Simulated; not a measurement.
Records of electronic-structure calculations.

**Electron–phonon scattering in Mg-Sc-Sc-Mg stack of (100) layers**

The cell holds 4 atoms: 2 Mg and 2 Sc. Cell: a = 3.187 Å, b = 3.187 Å, c = 37.730 Å, α = 90.0°, β = 90.0°, γ = 90.0°. Vacuum lies along c.

| Item | Value |
| --- | --- |
| method | DFT PBEsol, scalar-relativistic, plane waves, PAW; PAW set soft_1 |
| program | unnamed code |
| settings of one run | cutoff 420 eV, 9×9×1 k-mesh, Methfessel-Paxton occupations, smearing width 0.2 eV, 12×12×1 scattering mesh, 3×3×1 q-mesh, PAW set soft 1 |
| cost | 8 runs, 23 min in all on 4 threads of Arm Neoverse V2, shared host (the runs of this entry) |
| notes | Values taken over the cell’s volume include its vacuum. The program’s warnings: symmetry narrowed by fft grid. The structure is a hand-built model. By the run’s own test, which takes the component that moves most, the resistivity at 300 K moves by 10 % between its two finest scattering meshes, so it is not converged. In the run quoted no mode is imaginary at the wavevectors of the 3×3×1 mesh; wavevectors off that mesh are interpolated. Only scattering by harmonic phonons counts; impurities, grain boundaries and thermal expansion are left out. The structure was built by hand as an ordered model, and its stability against other phases was not tested. |
| run | PBEsol, q 3×3×1, k 9×9×1, scattering 12×12×1 |
| coupling constant λ | 0.431 |
| log mean phonon energy ħω_log | 17.5 meV |
| states at the Fermi level | 2.33 states/eV/spin/cell |
| sheet resistance at 300 K | 326 Ω per square |
| change between its two finest scattering meshes | λ 2 %, resistivity at 300 K 10 % |
| time of that run | 9.4 min |

On the last rung that gave a resistivity at the base settings (q 3×3×1, k 9×9×1, scattering 12×12×1), Mg-Sc-Sc-Mg stack of (100) layers has λ = 0.43 and a phonon-limited sheet resistance of 326 Ω per square at 300 K.

[Hosts, paths, dates, database ids (printed as entryN), source tags and the programs' standing remarks are cut or masked in the printed files.]
